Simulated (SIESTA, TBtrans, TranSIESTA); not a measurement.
# Transport through 7 atomic layers of AlAs(001), As-terminated, between Au(100) leads (relaxed at zero bias, lead layers held), part 3 of 4

Aim: how much does the transmission of 7 atomic layers of AlAs(001), As-terminated, between Au(100) leads (relaxed at zero bias, lead layers held) hang on the level of theory, and what does each level cost? The current runs along the third cell vector; the first and last atoms are layers of the leads.

SIESTA 5.4.2, TranSIESTA 5.4.2 and TBtrans 5.4.2; PBE, numerical atomic orbitals (DZP), PseudoDojo norm-conserving files converted to PSML; other levels are named step by step (the session's first sound run).

So far, conductance (G₀): step 5 (T(E) at 0 V) 0.0842. Also open channels of the lead: step 5 1.92.

**6. The junction at zero bias, case periodic cell**

This step: PBE, numerical atomic orbitals (DZP), PseudoDojo norm-conserving files converted to PSML; periodic run of the junction (SIESTA 5.4.2).

Changed here: periodic cell. A periodic run needs no contour and no self-energies in its cycle; at zero bias it agrees with the open one where the leads screen well.

File DEV.fdf:

```
SystemLabel DEV
NumberOfAtoms 33
NumberOfSpecies 3
%block ChemicalSpeciesLabel
  1 79 Au
  2 33 As
  3 13 Al
%endblock ChemicalSpeciesLabel
LatticeConstant 1.0 Ang
%block LatticeVectors
  4.170000 0.000000 0.000000
  0.000000 4.170000 0.000000
  0.000000 0.000000 36.595226
%endblock LatticeVectors
AtomicCoordinatesFormat Ang
%block AtomicCoordinatesAndAtomicSpecies
  0.000000 0.000000 1.042500 1
  2.085000 2.085000 1.042500 1
  2.085000 0.000000 3.127500 1
  0.000000 2.085000 3.127500 1
  0.000000 0.000000 5.212500 1
  2.085000 2.085000 5.212500 1
  2.085000 0.000000 7.297500 1
  0.000000 2.085000 7.297500 1
  -0.000000 -0.000000 9.342999 1
  2.085000 2.085000 9.322512 1
  2.085000 0.000000 11.267863 1
  -0.000000 2.085000 11.516236 1
  0.000000 -0.000000 13.147071 2
  2.085000 0.000000 14.501297 3
  2.085000 2.085000 15.873901 2
  -0.000000 2.085000 17.254845 3
  -0.000000 0.000000 18.636817 2
  2.085000 -0.000000 20.009375 3
  2.085000 2.085000 21.364842 2
  2.085000 -0.000000 23.241411 1
  -0.000000 2.085000 22.993969 1
  0.000000 -0.000000 25.203987 1
  2.085000 2.085000 25.181250 1
  2.085000 0.000000 27.242297 1
  0.000000 2.085000 27.245717 1
  0.000000 0.000000 29.297726 1
  2.085000 2.085000 29.297726 1
  2.085000 0.000000 31.382726 1
  0.000000 2.085000 31.382726 1
  0.000000 0.000000 33.467726 1
  2.085000 2.085000 33.467726 1
  2.085000 0.000000 35.552726 1
  0.000000 2.085000 35.552726 1
%endblock AtomicCoordinatesAndAtomicSpecies
XC.Functional GGA
XC.Authors PBE
PAO.BasisSize DZP
PAO.EnergyShift 0.01 Ry
PAO.SplitNorm 0.15
Mesh.Cutoff 300 Ry
ElectronicTemperature 300 K
Spin non-polarized
MaxSCFIterations 200
SCF.MustConverge true
SCF.DM.Tolerance 0.0001
SCF.H.Tolerance 0.001 eV
SCF.Mixer.Method Pulay
SCF.Mixer.Weight 0.05
SCF.Mixer.History 10
WriteMullikenPop 1
%block kgrid.MonkhorstPack
  6 0 0 0.0
  0 6 0 0.0
  0 0 2 0.0
%endblock kgrid.MonkhorstPack
%block TS.Elecs
  Left
  Right
%endblock TS.Elecs
%block TS.Elec.Left
  HS ELEC.TSHS
  DM-init bulk
  chemical-potential Left
  semi-inf-direction -A3
  electrode-position 1
  bulk true
  Eta 0.0001 eV
  Out-of-core true
  tbt.Out-of-core false
%endblock TS.Elec.Left
%block TS.Elec.Right
  HS ELEC.TSHS
  DM-init bulk
  chemical-potential Right
  semi-inf-direction +A3
  electrode-position end -1
  bulk true
  Eta 0.0001 eV
  Out-of-core true
  tbt.Out-of-core false
%endblock TS.Elec.Right
%block TS.ChemPots
  Left
  Right
%endblock TS.ChemPots
%block TS.ChemPot.Left
  mu V/2
  contour.eq
    begin
      C-Left
      T-Left
    end
%endblock TS.ChemPot.Left
%block TS.Contour.C-Left
  part circle
  from -130.0 eV + V/2 to -10 kT + V/2
  points 40
  method g-legendre
%endblock TS.Contour.C-Left
%block TS.Contour.T-Left
  part tail
  from prev to inf
  points 10
  method g-fermi
%endblock TS.Contour.T-Left
%block TS.ChemPot.Right
  mu -V/2
  contour.eq
    begin
      C-Right
      T-Right
    end
%endblock TS.ChemPot.Right
%block TS.Contour.C-Right
  part circle
  from -130.0 eV - V/2 to -10 kT - V/2
  points 40
  method g-legendre
%endblock TS.Contour.C-Right
%block TS.Contour.T-Right
  part tail
  from prev to inf
  points 10
  method g-fermi
%endblock TS.Contour.T-Right
TS.Elecs.Neglect.Principal true
TS.Contours.Eq.Pole 2.5 eV
%block TS.Contours.nEq
  neq
%endblock TS.Contours.nEq
%block TS.Contour.nEq.neq
  part line
  from -|V|/2 - 5 kT to |V|/2 + 5 kT
  delta 0.02 eV
  method mid-rule
%endblock TS.Contour.nEq.neq
Diag.ParallelOverK true
SaveElectrostaticPotential true
DM.UseSaveDM true
SolutionMethod diagon
TS.HS.Save true
```

Command:

```bash
> OMP_NUM_THREADS=1 mpirun -n 4 siesta DEV.fdf > periodic.scf0.out
```

The log of the run:

```text
[...]
initatomlists: Number of atoms, orbitals, and projectors:     33   605   776
siesta: k-grid: Number of k-points = 46
Attempting to read DM from file... Failed...
InitMesh: MESH = 48 x 48 x 384 = 884736
[...]
iscf     Eharris(eV)        E_KS(eV)     FreeEng(eV)     dDmax    Ef(eV) dHmax(eV)
[...]
scf:   25  -116548.686991  -116548.686991  -116548.714974  0.000040 -2.141742  0.001259
   scf:   26  -116548.686991  -116548.686991  -116548.714974  0.000054 -2.141847  0.001337
   scf:   27  -116548.686992  -116548.686991  -116548.714974  0.000034 -2.141880  0.001077
   scf:   28  -116548.686992  -116548.686992  -116548.714974  0.000021 -2.141881  0.000698
[...]
SCF Convergence by DM+H criterion
max |DM_out - DM_in|         :     0.0000211236
max |H_out - H_in|      (eV) :     0.0006975544
SCF cycle converged after 28 iterations
siesta:         Total = -116548.686992
siesta:         Fermi =      -2.141881
Job completed
```

The job ended after 5.2 min (4 MPI ranks of Arm Neoverse V1, shared host; peak memory 1.4 GiB).

Counted from each run's Fermi level, the end layer's on-site energies lie 0.011 eV from those of the bulk electrode, a small step on average.

**7. T(E) at 0 V, case periodic cell**

This step: PBE, numerical atomic orbitals (DZP), PseudoDojo norm-conserving files converted to PSML; Hamiltonian of the periodic cell between leads' self-energies (TBtrans 5.4.2).

File TBT.fdf:

```
TS.Voltage 0 eV
TBT.HS DEV.TSHS
%block TBT.k
  12 0 0 0.0
  0 12 0 0.0
  0 0 1 0.0
%endblock TBT.k
%block TBT.Contour.line
  from -0.62 eV to 0.62 eV
  delta 0.04 eV
  method mid-rule
%endblock TBT.Contour.line
TBT.T.Bulk true
TBT.DOS.Gf true
TBT.T.Eig 0
TBT.Elecs.Eta 0.0001 eV
%include DEV.fdf
```

Command:

```bash
> OMP_NUM_THREADS=1 mpirun -n 4 tbtrans TBT.fdf > periodic.tbt0.out
```

The log of the run:

```text
[set-up: chosen lines alone; mixer, timer, moment and ruler lines and repeats of a warning are left out throughout]
                           *  WELCOME TO TBtrans  *
reinit: Reading from file TBT.fdf
reinit: System Label: DEV
tbt: Number of transport k-points = 74
tbt: Electronic temperature (reference)             =  300.0000 K
tbt: No applied bias
tbt:           >> Electrodes <<
tbt: >> Left
tbt:   Chemical shift                               =    0.000000 eV
tbt:   Electronic temperature                       =  300.000000 K
[...]
tbt:   Electronic temperature                       =  300.000000 K
tbt:   Electrode self-energy imaginary Eta          =  0.1000E-03 eV
ts:              >> TBtrans contour <<
 Left principal cell is perfect!
 Right principal cell is perfect!
Region (17): [A]-device
  [ 9 -- 25 ]
  [ 1 -- 8 ]
  [ 9 -- 14 ]
  [ 26 -- 33 ]
  [ 20 -- 25 ]
Region (4): [TRI] device region
tbt: [memory] sum of electrode and sparse: 10.394 MB
tbt: Estimated file size of DEV.TBT.nc: 5.330 MB
[...]
Currents (ensure entire Fermi function window):
Left -> Right, V [V] / I [A]:  0.00000     V /  0.00000     A
Left -> Right, V [V] / P [W]:  0.00000     V /  0.00000     W
```

It took 3.8 min on 4 MPI ranks; peak memory 0.22 GiB.

One spin. Table of transmission by energy, zero at the Fermi level:

energy (eV), transmission and a bar from the least value:
```
   -0.600      0.078 #
   -0.560      0.079 #
   -0.520      0.080 ##
   -0.480      0.085 ###
   -0.440      0.096 ########
   -0.400      0.114 ################
   -0.360      0.115 #################
   -0.320      0.102 ###########
   -0.280      0.094 ########
   -0.240      0.093 #######
   -0.200      0.098 #########
   -0.160      0.107 #############
   -0.120      0.104 ############
   -0.080      0.109 ##############
   -0.040      0.099 ##########
    0.000      0.082 ##
    0.040      0.077 
    0.080      0.082 ##
    0.120      0.104 ############
    0.160      0.087 #####
    0.200      0.092 ######
    0.240      0.121 ###################
    0.280      0.126 #####################
    0.320      0.146 ##############################
    0.360      0.122 ####################
    0.400      0.108 #############
    0.440      0.102 ###########
    0.480      0.101 ##########
    0.520      0.102 ###########
    0.560      0.104 ############
    0.600      0.107 #############
```

The conductance is 0.0876 G0, 4.1 % over that of the case PBE, DZP. Per area that is a resistance of 0.0256 Ω µm².

**8. Self-consistent junction, 0 V, case basis SZP, periodic cell**

This step: PBE, numerical atomic orbitals (SZP), PseudoDojo norm-conserving files converted to PSML; periodic run of the junction (SIESTA 5.4.2).

Changed here: basis SZP, periodic cell. A smaller basis is cheaper as a rule and a larger one more complete; the conductance shows what that is worth. The electrode was run again at this level first.

DEV.fdf, as its differences from that of step 6:

```diff
@@ -52,3 +52,3 @@
 XC.Authors PBE
-PAO.BasisSize DZP
+PAO.BasisSize SZP
 PAO.EnergyShift 0.01 Ry
```

Command:

```bash
> OMP_NUM_THREADS=1 mpirun -n 4 siesta DEV.fdf > szp.scf0.out
```

The log of the run:

```text
[...]
initatomlists: Number of atoms, orbitals, and projectors:     33   421   776
siesta: k-grid: Number of k-points = 46
Attempting to read DM from file... Failed...
InitMesh: MESH = 48 x 48 x 384 = 884736
[...]
iscf     Eharris(eV)        E_KS(eV)     FreeEng(eV)     dDmax    Ef(eV) dHmax(eV)
[...]
scf:   22  -116534.628796  -116534.628793  -116534.655304  0.000094 -2.128463  0.005044
   scf:   23  -116534.628795  -116534.628795  -116534.655314  0.000201 -2.128521  0.003542
   scf:   24  -116534.628786  -116534.628791  -116534.655318  0.000100 -2.128484  0.000947
   scf:   25  -116534.628788  -116534.628789  -116534.655318  0.000022 -2.128574  0.000773
[...]
SCF Convergence by DM+H criterion
max |DM_out - DM_in|         :     0.0000215979
max |H_out - H_in|      (eV) :     0.0007730986
SCF cycle converged after 25 iterations
siesta:         Total = -116534.628789
siesta:         Fermi =      -2.128574
Job completed
```

The job ended after 2.1 min (4 MPI ranks; peak memory 1.2 GiB).

Counted from each run's Fermi level, the end layer's on-site energies lie 0.014 eV from those of the bulk electrode, a small step on average. The largest force on an atom between the electrode layers is 0.69 eV/Å.

**9. T(E) at 0 V, case basis SZP, periodic cell**

This step: PBE, numerical atomic orbitals (SZP), PseudoDojo norm-conserving files converted to PSML; Hamiltonian of the periodic cell between leads' self-energies (TBtrans 5.4.2).

TBT.fdf is that of step 7.

Command:

```bash
> OMP_NUM_THREADS=1 mpirun -n 4 tbtrans TBT.fdf > szp.tbt0.out
```

The log of the run:

```text
[set-up: chosen lines alone; mixer, timer, moment and ruler lines and repeats of a warning are left out throughout]
                           *  WELCOME TO TBtrans  *
reinit: Reading from file TBT.fdf
reinit: System Label: DEV
tbt: Number of transport k-points = 74
tbt: Electronic temperature (reference)             =  300.0000 K
tbt: No applied bias
tbt:           >> Electrodes <<
tbt: >> Left
tbt:   Chemical shift                               =    0.000000 eV
tbt:   Electronic temperature                       =  300.000000 K
[...]
tbt:   Electronic temperature                       =  300.000000 K
tbt:   Electrode self-energy imaginary Eta          =  0.1000E-03 eV
ts:              >> TBtrans contour <<
 Left principal cell is perfect!
 Right principal cell is perfect!
Region (17): [A]-device
  [ 9 -- 25 ]
  [ 1 -- 8 ]
  [ 9 -- 14 ]
  [ 26 -- 33 ]
  [ 20 -- 25 ]
Region (4): [TRI] device region
tbt: [memory] sum of electrode and sparse: 6.373 MB
tbt: Estimated file size of DEV.TBT.nc: 3.718 MB
[...]
Currents (ensure entire Fermi function window):
Left -> Right, V [V] / I [A]:  0.00000     V /  0.00000     A
Left -> Right, V [V] / P [W]:  0.00000     V /  0.00000     W
```

Run time: 77 s. Hardware: 4 MPI ranks; peak memory 0.2 GiB.

One spin. The transmission by energy, zero at the Fermi level:

| energy (eV) | transmission |
| --- | --- |
| -0.600 | 0.0774 |
| -0.560 | 0.0764 |
| -0.520 | 0.0763 |
| -0.480 | 0.0814 |
| -0.440 | 0.0968 |
| -0.400 | 0.108 |
| -0.360 | 0.0972 |
| -0.320 | 0.0888 |
| -0.280 | 0.0864 |
| -0.240 | 0.0896 |
| -0.200 | 0.0987 |
| -0.160 | 0.0997 |
| -0.120 | 0.0922 |
| -0.080 | 0.109 |
| -0.040 | 0.0765 |
| 0.000 | 0.0689 |
| 0.040 | 0.0672 |
| 0.080 | 0.0914 |
| 0.120 | 0.0812 |
| 0.160 | 0.0719 |
| 0.200 | 0.0909 |
| 0.240 | 0.0957 |
| 0.280 | 0.114 |
| 0.320 | 0.122 |
| 0.360 | 0.0995 |
| 0.400 | 0.0891 |
| 0.440 | 0.0865 |
| 0.480 | 0.0846 |
| 0.520 | 0.0852 |
| 0.560 | 0.0868 |
| 0.600 | 0.0894 |

The conductance is 0.0754 G0, 10 % under that of the case PBE, DZP. Per area that is a resistance of 0.0298 Ω µm².

**10. The junction at zero bias, case functional LDA, periodic cell**

This step: LDA, numerical atomic orbitals (DZP), PseudoDojo norm-conserving files converted to PSML; periodic run of the junction (SIESTA 5.4.2).

Changed here: functional LDA, periodic cell. The functional moves the levels of the channel against the Fermi level. The electrode was run again at this level first.

DEV.fdf, as its differences from that of step 8:

```diff
@@ -50,5 +50,5 @@
 %endblock AtomicCoordinatesAndAtomicSpecies
-XC.Functional GGA
-XC.Authors PBE
-PAO.BasisSize SZP
+XC.Functional LDA
+XC.Authors PW92
+PAO.BasisSize DZP
 PAO.EnergyShift 0.01 Ry
```

Command:

```bash
> OMP_NUM_THREADS=1 mpirun -n 4 siesta DEV.fdf > lda.scf0.out
```

The log of the run:

```text
[...]
initatomlists: Number of atoms, orbitals, and projectors:     33   605   776
siesta: k-grid: Number of k-points = 46
Attempting to read DM from file... Failed...
InitMesh: MESH = 48 x 48 x 384 = 884736
[...]
iscf     Eharris(eV)        E_KS(eV)     FreeEng(eV)     dDmax    Ef(eV) dHmax(eV)
[...]
scf:   21  -116083.335709  -116083.335682  -116083.364370  0.000704 -2.518640  0.006576
   scf:   22  -116083.335695  -116083.335689  -116083.364377  0.000303 -2.518798  0.002347
   scf:   23  -116083.335693  -116083.335691  -116083.364379  0.000072 -2.518963  0.001553
   scf:   24  -116083.335692  -116083.335692  -116083.364379  0.000029 -2.519063  0.000982
[...]
SCF Convergence by DM+H criterion
max |DM_out - DM_in|         :     0.0000290329
max |H_out - H_in|      (eV) :     0.0009821989
SCF cycle converged after 24 iterations
siesta:         Total = -116083.335692
siesta:         Fermi =      -2.519063
Job completed
```

The job ended after 4.6 min (4 MPI ranks; peak memory 1.4 GiB).

Counted from each run's Fermi level, the end layer's on-site energies lie 0.012 eV from those of the bulk electrode, a small step on average. The largest force on an atom between the electrode layers is 0.44 eV/Å.

**11. T(E) at 0 V, case functional LDA, periodic cell**

This step: LDA, numerical atomic orbitals (DZP), PseudoDojo norm-conserving files converted to PSML; Hamiltonian of the periodic cell between leads' self-energies (TBtrans 5.4.2).

TBT.fdf is that of step 9.

Command:

```bash
> OMP_NUM_THREADS=1 mpirun -n 4 tbtrans TBT.fdf > lda.tbt0.out
```

The log of the run:

```text
[set-up: chosen lines alone; mixer, timer, moment and ruler lines and repeats of a warning are left out throughout]
                           *  WELCOME TO TBtrans  *
reinit: Reading from file TBT.fdf
reinit: System Label: DEV
tbt: Number of transport k-points = 74
tbt: Electronic temperature (reference)             =  300.0000 K
tbt: No applied bias
tbt:           >> Electrodes <<
tbt: >> Left
tbt:   Chemical shift                               =    0.000000 eV
tbt:   Electronic temperature                       =  300.000000 K
[...]
tbt:   Chemical shift                               =    0.000000 eV
tbt:   Electronic temperature                       =  300.000000 K
tbt:   Electrode self-energy imaginary Eta          =  0.1000E-03 eV
ts:              >> TBtrans contour <<
 Left principal cell is perfect!
 Right principal cell is perfect!
Region (17): [A]-device
  [ 9 -- 25 ]
  [ 1 -- 8 ]
  [ 9 -- 14 ]
  [ 26 -- 33 ]
Region (4): [TRI] device region
tbt: [memory] sum of electrode and sparse: 10.326 MB
tbt: Estimated file size of DEV.TBT.nc: 5.329 MB
[...]
Currents (ensure entire Fermi function window):
Left -> Right, V [V] / I [A]:  0.00000     V /  0.00000     A
Left -> Right, V [V] / P [W]:  0.00000     V /  0.00000     W
```

The job ended after 3.8 min (4 MPI ranks; peak memory 0.22 GiB).

One spin. Table of transmission by energy, zero at the Fermi level:

| energy (eV) | transmission |
| --- | --- |
| -0.600 | 0.0832 |
| -0.560 | 0.0839 |
| -0.520 | 0.0860 |
| -0.480 | 0.0908 |
| -0.440 | 0.101 |
| -0.400 | 0.117 |
| -0.360 | 0.125 |
| -0.320 | 0.116 |
| -0.280 | 0.106 |
| -0.240 | 0.103 |
| -0.200 | 0.106 |
| -0.160 | 0.114 |
| -0.120 | 0.119 |
| -0.080 | 0.115 |
| -0.040 | 0.139 |
| 0.000 | 0.102 |
| 0.040 | 0.0917 |
| 0.080 | 0.0895 |
| 0.120 | 0.113 |
| 0.160 | 0.109 |
| 0.200 | 0.0994 |
| 0.240 | 0.132 |
| 0.280 | 0.136 |
| 0.320 | 0.169 |
| 0.360 | 0.152 |
| 0.400 | 0.130 |
| 0.440 | 0.122 |
| 0.480 | 0.120 |
| 0.520 | 0.122 |
| 0.560 | 0.125 |
| 0.600 | 0.130 |

The conductance is 0.108 G0, 29 % over that of the case PBE, DZP. Per area that is a resistance of 0.0208 Ω µm², or 19.6 fΩ m² once the contact resistance of the lead's 1.908 channels (thermal mean) is taken off.

**12. The junction at zero bias**

This step: PBE, numerical atomic orbitals (DZP), PseudoDojo norm-conserving files converted to PSML; periodic run of the junction (SIESTA 5.4.2).

 The transverse mesh named in this case acts in the transmission step alone.

DEV.fdf, as its differences from that of step 10:

```diff
@@ -50,4 +50,4 @@
 %endblock AtomicCoordinatesAndAtomicSpecies
-XC.Functional LDA
-XC.Authors PW92
+XC.Functional GGA
+XC.Authors PBE
 PAO.BasisSize DZP
```

Command:

```bash
> OMP_NUM_THREADS=1 mpirun -n 4 siesta DEV.fdf > dense.scf0.out
```

The log of the run:

```text
[...]
initatomlists: Number of atoms, orbitals, and projectors:     33   605   776
siesta: k-grid: Number of k-points = 46
Attempting to read DM from file... Failed...
InitMesh: MESH = 48 x 48 x 384 = 884736
[...]
iscf     Eharris(eV)        E_KS(eV)     FreeEng(eV)     dDmax    Ef(eV) dHmax(eV)
[...]
scf:   25  -116548.686991  -116548.686991  -116548.714974  0.000040 -2.141742  0.001259
   scf:   26  -116548.686991  -116548.686991  -116548.714974  0.000054 -2.141847  0.001337
   scf:   27  -116548.686992  -116548.686991  -116548.714974  0.000034 -2.141880  0.001077
   scf:   28  -116548.686992  -116548.686992  -116548.714974  0.000021 -2.141881  0.000698
[...]
SCF Convergence by DM+H criterion
max |DM_out - DM_in|         :     0.0000211236
max |H_out - H_in|      (eV) :     0.0006975544
SCF cycle converged after 28 iterations
siesta:         Total = -116548.686992
siesta:         Fermi =      -2.141881
Job completed
```

It took 5.2 min on 4 MPI ranks; peak memory 1.4 GiB.

Counted from each run's Fermi level, the end layer's on-site energies lie 0.011 eV from those of the bulk electrode, a small step on average.

(Continued in part 4 of 4.)

[Logs are printed without paths, hosts, clocks, repeated set-up lines and the standing remarks that a program may print on its own settings, such as how far it seeks lower states.]

[Hosts, paths, dates, database ids (printed as entryN), source tags and the programs' standing remarks are cut or masked in the printed files.]

[The hand estimate by Mott's formula is printed only where it lies within 25 % of the full integral.]
